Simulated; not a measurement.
## Re(0001) with 2 layers of random Re-Ti, 2x2: scattering by chemical disorder

Wanted: resistance against the alloy's length, first Re(0001) with 2 layers of random Re-Ti, 2x2.

Method: plane-wave DFT, PBE, PAW files; ballistic transport by layer matching (Landauer), zero bias; PAW set soft_1.

This is a report of a sequence of runs, with most program output left out.

## (1) Starting point

The cell holds 48 atoms: 42 Re and 6 Ti. Its edges and angles: a = 5.522 Å, b = 5.522 Å, c = 26.749 Å, α = 90.0°, β = 90.0°, γ = 120.0°. It derives from Re. Regions: lead, 40 atoms (40 Re); scattering region, 8 atoms (6 Ti and 2 Re). The structure is stacked along c, and the current runs across the ab planes.

## (2) With 2 alloy layers

In 2 layers a share of 0.75 of the sites is given to Ti at random. The layers about the cell's end stay perfect and serve as the lead. Energies from -0.05 to 0.05 eV in steps of 0.05 eV are too few for the program's thermal sum, so it prints no conductance; for a metal the transmission near the Fermi level serves, at a fraction of the cost.

input.yaml

```yaml
crystal:
  lattice:
    - [5.5216, 0.0, 0.0]
    - [-2.7608, 4.7818458695, 0.0]
    - [0.0, 0.0, 26.7492]
  atoms:
    - { symbol: Re, position: [0.1666666667, 0.3333333333, 0.0416666667] }
    - { symbol: Re, position: [0.1666666667, 0.8333333333, 0.0416666667] }
    - { symbol: Re, position: [0.6666666667, 0.3333333333, 0.0416666667] }
    - { symbol: Re, position: [0.6666666667, 0.8333333333, 0.0416666667] }
    - { symbol: Re, position: [0.3333333333, 0.1666666667, 0.125] }
    - { symbol: Re, position: [0.3333333333, 0.6666666667, 0.125] }
    - { symbol: Re, position: [0.8333333333, 0.1666666667, 0.125] }
    - { symbol: Re, position: [0.8333333333, 0.6666666667, 0.125] }
[... 36 atom lines left out ...]
    - { symbol: Re, position: [0.3333333333, 0.1666666667, 0.9583333333] }
    - { symbol: Re, position: [0.3333333333, 0.6666666667, 0.9583333333] }
    - { symbol: Re, position: [0.8333333333, 0.1666666667, 0.9583333333] }
    - { symbol: Re, position: [0.8333333333, 0.6666666667, 0.9583333333] }
kpoints:
  mp_grid: { grid: [5, 5, 1] }
hamiltonian:
  xc: pbe
  pseudopotentials: { kind: paw, paw: { folder: soft_1 } }
scf:
  occupations: { method: fermi_dirac, width: 0.1 }
output:
  transmission:
    leads: [[0, 8]]
    kmesh: [10, 10]
    e_range: [-0.05, 0.05]
    de: 0.05
  write_potential: true
  write_density: true
  volumetric_format: npy
```

Started as:

```console
dft run input.yaml --threads 4 --pin off --max-ram 15360MiB --backend cpu --events-out ev --progress --plain --runs-dir out
```

Run time: 5 min. Hardware: 4 threads of Arm Neoverse V1, shared host; peak memory 5.9 GiB; 18 min of CPU time.

Numbers from this step:

| Item | Value |
| --- | --- |
| free energy | -471507.3365 eV |
| energy at zero smearing | -471506.5598 eV |
| Fermi energy | 23.03 eV |
| cell area | 26.40 Å² |
| transmission per spin nearest the Fermi level | 2.114 |
| open channels per spin nearest the Fermi level | 5.38 |
| step of the lead's potential | 20.4 meV |

Per spin. Table of transmission, zone mean by energy, zero at the Fermi level:

| energy (eV) | transmission, zone mean |
| --- | --- |
| -0.0500 | 2.02 |
| 0.0000 | 2.11 |
| 0.0500 | 1.93 |

Per spin. Table of open channels, zone mean, lead by energy, zero at the Fermi level:

| energy (eV) | open channels, zone mean, lead |
| --- | --- |
| -0.0500 | 5.26 |
| 0.0000 | 5.38 |
| 0.0500 | 5.08 |

Transmission over k1 and k2. At 0.0000 eV from the Fermi level.

Values, 10 rows by 10 columns:
```
1.10 0.97 1.79 1.06 1.50 0.54 0.65 1.06 1.75 1.75
2.14 1.73 1.61 2.12 2.51 2.04 1.50 1.57 1.75 2.25
2.14 1.77 1.80 4.18 4.86 4.05 2.51 1.06 1.31 1.75
1.10 1.73 1.80 4.94 5.01 5.11 4.86 2.12 1.79 1.12
0.10 0.97 1.61 4.18 5.01 5.14 5.01 4.18 1.61 0.97
1.10 1.12 1.79 2.12 4.86 5.11 5.01 4.94 1.80 1.73
2.14 1.75 1.31 1.06 2.51 4.05 4.86 4.18 1.80 1.77
2.14 2.25 1.75 1.57 1.50 2.04 2.51 2.12 1.61 1.73
1.10 1.75 1.75 1.06 0.65 0.54 1.50 1.06 1.79 0.97
0.10 1.12 1.31 1.57 0.65 0.49 0.65 1.57 1.31 1.12
```
Columns: k1 (b1) from -0.5 to 0.4; rows upwards: k2 (b2) from -0.5 to 0.4.

Open channels over k1 and k2. At 0.0000 eV from the Fermi level.

Values, 10 rows by 10 columns:
```
 4.0  6.0  4.0  3.0  4.0  6.0  4.0  4.0  4.0  4.0
 5.0  4.0  4.0  4.0  4.0  4.0  4.0  5.0  4.0  4.0
 5.0  3.0  4.0 10.0 10.0 10.0  4.0  3.0  5.0  4.0
 4.0  4.0  4.0 10.0 11.0 11.0 10.0  4.0  4.0  4.0
 4.0  6.0  4.0 10.0 11.0 10.0 11.0 10.0  4.0  6.0
 4.0  4.0  4.0  4.0 10.0 11.0 11.0 10.0  4.0  4.0
 5.0  4.0  5.0  3.0  4.0 10.0 10.0 10.0  4.0  3.0
 5.0  4.0  4.0  5.0  4.0  4.0  4.0  4.0  4.0  4.0
 4.0  4.0  4.0  4.0  4.0  6.0  4.0  3.0  4.0  6.0
 4.0  4.0  5.0  5.0  4.0  4.0  4.0  5.0  5.0  4.0
```
Columns: k1 (b1) from -0.5 to 0.4; rows upwards: k2 (b2) from -0.5 to 0.4.

Over the solved energies the transmission per spin lies between 1.93 and 2.11, out of 5.24 channels of the lead on average (up to 5.38).

## (3) With 6 alloy layers

In 6 layers a share of 0.75 of the sites is given to Ti at random. A fresh draw is used; the growth of the resistance with length is what counts.

System of this step: Re(0001) with 6 layers of random Re-Ti, 2x2. The cell holds 64 atoms: 46 Re and 18 Ti. Its edges and angles: a = 5.522 Å, b = 5.522 Å, c = 35.666 Å, α = 90.0°, β = 90.0°, γ = 120.0°. It derives from Re. Regions: lead, 40 atoms (40 Re); scattering region, 24 atoms (6 Re and 18 Ti). The structure is stacked along c, and the current runs across the ab planes.

input.yaml

```yaml
crystal:
  lattice:
    - [5.5216, 0.0, 0.0]
    - [-2.7608, 4.7818458695, 0.0]
    - [0.0, 0.0, 35.6656]
  atoms:
    - { symbol: Re, position: [0.1666666667, 0.3333333333, 0.03125] }
    - { symbol: Re, position: [0.1666666667, 0.8333333333, 0.03125] }
    - { symbol: Re, position: [0.6666666667, 0.3333333333, 0.03125] }
    - { symbol: Re, position: [0.6666666667, 0.8333333333, 0.03125] }
    - { symbol: Re, position: [0.3333333333, 0.1666666667, 0.09375] }
    - { symbol: Re, position: [0.3333333333, 0.6666666667, 0.09375] }
    - { symbol: Re, position: [0.8333333333, 0.1666666667, 0.09375] }
    - { symbol: Re, position: [0.8333333333, 0.6666666667, 0.09375] }
[... 52 atom lines left out ...]
    - { symbol: Re, position: [0.3333333333, 0.1666666667, 0.96875] }
    - { symbol: Re, position: [0.3333333333, 0.6666666667, 0.96875] }
    - { symbol: Re, position: [0.8333333333, 0.1666666667, 0.96875] }
    - { symbol: Re, position: [0.8333333333, 0.6666666667, 0.96875] }
kpoints:
  mp_grid: { grid: [5, 5, 1] }
hamiltonian:
  xc: pbe
  pseudopotentials: { kind: paw, paw: { folder: soft_1 } }
scf:
  occupations: { method: fermi_dirac, width: 0.1 }
output:
  transmission:
    leads: [[0, 8]]
    kmesh: [10, 10]
    e_range: [-0.05, 0.05]
    de: 0.05
  write_potential: true
  write_density: true
  volumetric_format: npy
```

Run time: 17 min. Hardware: 4 threads; peak memory 10 GiB; 65 min of CPU time.

Numbers from this step:

```yaml
free_energy: -544978.8419 eV
energy_at_zero_smearing: -544977.7241 eV
fermi_energy: 21.79 eV
transmission_per_spin_nearest_the_fermi_level: 1.184
step_of_the_lead_s_potential: 5.1 meV
```

Per spin. Table of transmission, zone mean by energy, zero at the Fermi level:

| energy (eV) | transmission, zone mean |
| --- | --- |
| -0.0500 | 1.23 |
| 0.0000 | 1.18 |
| 0.0500 | 1.20 |

Over the solved energies the transmission per spin lies between 1.18 and 1.23, out of 5.24 channels of the lead on average (up to 5.38).

## (4) With 10 alloy layers

In 10 layers a share of 0.75 of the sites is given to Ti at random. A fresh draw is used; the growth of the resistance with length is what counts.

System of this step: Re(0001) with 10 layers of random Re-Ti, 2x2. The cell holds 80 atoms: 50 Re and 30 Ti. Its edges and angles: a = 5.522 Å, b = 5.522 Å, c = 44.582 Å, α = 90.0°, β = 90.0°, γ = 120.0°. It derives from Re. Regions: lead, 40 atoms (40 Re); scattering region, 40 atoms (30 Ti and 10 Re). The structure is stacked along c, and the current runs across the ab planes.

input.yaml

```yaml
crystal:
  lattice:
    - [5.5216, 0.0, 0.0]
    - [-2.7608, 4.7818458695, 0.0]
    - [0.0, 0.0, 44.582]
  atoms:
    - { symbol: Re, position: [0.1666666667, 0.3333333333, 0.025] }
    - { symbol: Re, position: [0.1666666667, 0.8333333333, 0.025] }
    - { symbol: Re, position: [0.6666666667, 0.3333333333, 0.025] }
    - { symbol: Re, position: [0.6666666667, 0.8333333333, 0.025] }
    - { symbol: Re, position: [0.3333333333, 0.1666666667, 0.075] }
    - { symbol: Re, position: [0.3333333333, 0.6666666667, 0.075] }
    - { symbol: Re, position: [0.8333333333, 0.1666666667, 0.075] }
    - { symbol: Re, position: [0.8333333333, 0.6666666667, 0.075] }
[... 68 atom lines left out ...]
    - { symbol: Re, position: [0.3333333333, 0.1666666667, 0.975] }
    - { symbol: Re, position: [0.3333333333, 0.6666666667, 0.975] }
    - { symbol: Re, position: [0.8333333333, 0.1666666667, 0.975] }
    - { symbol: Re, position: [0.8333333333, 0.6666666667, 0.975] }
kpoints:
  mp_grid: { grid: [5, 5, 1] }
hamiltonian:
  xc: pbe
  pseudopotentials: { kind: paw, paw: { folder: soft_1 } }
scf:
  occupations: { method: fermi_dirac, width: 0.1 }
output:
  transmission:
    leads: [[0, 8]]
    kmesh: [10, 10]
    e_range: [-0.05, 0.05]
    de: 0.05
  write_potential: true
  write_density: true
  volumetric_format: npy
```

The job ended after 28 min (4 threads; peak memory 8.1 GiB).

This step gave:

| Property | Result |
| --- | --- |
| free energy | -618449.9077 eV |
| energy at zero smearing | -618448.4247 eV |
| Fermi energy | 21.05 eV |
| transmission per spin nearest the Fermi level | 0.9956 |
| step of the lead's potential | 29.6 meV |

Per spin. Transmission, zone mean against energy, zero at the Fermi level:

| energy (eV) | transmission, zone mean |
| --- | --- |
| -0.0500 | 0.958 |
| 0.0000 | 0.996 |
| 0.0500 | 0.978 |

Over the solved energies the transmission per spin lies between 0.958 and 0.996, out of 5.26 channels of the lead on average (up to 5.38). The log calls the step of a lead's potential too much.

## (5) Resistance against length

This step: plane-wave DFT, PBE, PAW files; ballistic transport by layer matching (Landauer), zero bias; residual resistivity from the slope of the area resistance, atoms on the host's lattice; PAW set soft_1.

Numbers from this step:

| Quantity | Value |
| --- | --- |
| resistivity | 101.1 µΩ cm |
| intercept | 0.6656 fΩ m² |
| scatter about the fit | 0.1145 fΩ m² |

Resistance, by row:

| run | length (Å) | T | channels N | RA (fΩ m²) |
| --- | --- | --- | --- | --- |
| n2 | 4.458 | 2.022 | 5.24 | 1.035 |
| n6 | 13.37 | 1.204 | 5.24 | 2.18 |
| n10 | 22.29 | 0.9774 | 5.26 | 2.839 |

Area resistance against length of the alloy:

| length of the alloy (Å) | area resistance (fΩ m²) |
| --- | --- |
| 4.46 | 1.04 |
| 13.37 | 2.18 |
| 22.29 | 2.84 |

The area resistance goes from 1.0 to 2.8 fΩ m² between 4.5 and 22.3 Å, a slope of 101 µΩ cm.

By hand from the end points: (2.839 − 1.035) fΩ m² / (22.29 − 4.46) Å = 101 µΩ cm, since 1 fΩ m² per Å is 1000 µΩ cm.

## (6) Results

- resistivity from the slope: 101 µΩ cm
- area resistance over 4.46 Å: 1.04 fΩ m²
- area resistance over 13.4 Å: 2.18 fΩ m²
- area resistance over 22.3 Å: 2.84 fΩ m²

What this shows: The slope gives 101 µΩ cm. The points scatter by 0.11 fΩ m² about the line, with one random draw a length in a 2x2 cell, so the slope is a rough value. Read with a model of isotropic scattering on a spherical Fermi surface and the lead's 1.5×10¹⁵ S/m², this slope means a mean free path near 4.8 Å (a rough figure, since the alloy's own channel count differs); over these lengths the model's slope is within 3 % of its bulk resistivity, though a free path of a few ångströms strains the picture. The atoms sit on the host's lattice, so scattering by size misfit is left out. Spin-orbit coupling is left out, which matters for Re. A lead's potential steps by up to 30 meV from period to period, which the log calls too much, so longer leads could move the result.

[Logs are printed without paths, hosts, clocks, repeated set-up lines and the standing remarks that a program may print on its own settings, such as how far it seeks lower states.]

[Hosts, paths, dates, database ids (printed as entryN), source tags and the programs' standing remarks are cut or masked in the printed files.]
